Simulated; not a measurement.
# SnTeSe monolayer, Janus: optical mode 6 A1 to A' against strain, fitted and tested on a withheld row

System: SnTeSe monolayer, Janus, 1 Sn, 1 Se and 1 Te in the cell.

Method: DFT PBE, scalar-relativistic, plane waves, PAW; PAW set soft_1. Settings shared by all rows: cutoff 420 eV. The width is clamped, so the contraction across the strain that a free sheet shows is left out. These are harmonic frequencies at zero temperature: anharmonic shifts, linewidths and thermal expansion are left out. Spin-orbit coupling is left out, which can matter for the heavy elements here. The starting cell was built on a prototype and not taken from a measurement. Only the zone centre was solved, so an instability at another wavevector cannot show here.

Optical modes are counted from below at rest and tracked from member to member by their patterns, and modes that stay within 0.3 cm⁻¹ of each other stand once; the cell is clamped and the atoms are relaxed; all runs use 12×12×1 k points and Methfessel-Paxton smearing of 0.2 eV.

Results; the value marked ? is withheld:

| strain (%) | optical mode 6 A1 to A' (cm⁻¹) |
| --- | --- |
| -3 | 212.56 |
| -2 | 210.85 |
| -1 | 209.12 |
| 0 | 207.46 |
| 1 | ? |
| 2 | 205.02 |
| 3 | 204.12 |
| 4 | 203.05 |
| 5 | 201.68 |

What optical mode 6 A1 to A' should the row at strain = 1 % hold? Fit a suitable law to the other rows.

**Law.** A mode that keeps its pattern shifts smoothly with strain, linearly at first; a cubic holds the slope and its change. In symbols, ω = c0 + c1 x + c2 x² + c3 x³, x in %, with optical mode 6 A1 to A' in cm⁻¹.

**Fit.** Least squares on 8 rows gives c0 = 207.594, c1 = -1.3548, c2 = 0.083102 and c3 = -0.0090572.

| strain (%) | computed | fit | computed − fit |
| --- | --- | --- | --- |
| -3 | 212.56 | 212.651 | -0.091 |
| -2 | 210.85 | 210.708 | 0.142 |
| -1 | 209.12 | 209.041 | 0.079 |
| 0 | 207.46 | 207.594 | -0.134 |
| 2 | 205.02 | 205.144 | -0.124 |
| 3 | 204.12 | 204.033 | 0.087 |
| 4 | 203.05 | 202.925 | 0.125 |
| 5 | 201.68 | 201.765 | -0.085 |

At zero strain the mode shifts by -1.35 cm⁻¹, or -0.653 %, for each percent of strain.

**Prediction.** At strain = 1 % the law predicts 206.313 cm⁻¹. The computed value is 206.06 cm⁻¹, 0.253 below the prediction (0.1 % of it). The row lies between fitted rows, so this is an interpolation. The miss is 2.3 times the rms residual of the fit, 0.111.

Measured cost of this study's runs, whether or not they are used above (PBE, SnTeSe, 3 atoms, cutoff 420 eV), all on 8 threads of AMD EPYC 7B13 (Zen 3), shared host:

| run | k-mesh | runs | wall time |
| --- | --- | --- | --- |
| cell relaxation | 6×6×1 | 1 | 9.4 s |
| cell relaxation | 12×12×1 | 2 | 17 s each |
| DFPT phonons | 12×12×1 | 9 | 40 to 61 s each |
| relaxation of atoms | 12×12×1 | 8 | 23 to 30 s each |

[Hosts, paths, dates, database ids (printed as entryN), source tags and the programs' standing remarks are cut or masked in the printed files.]
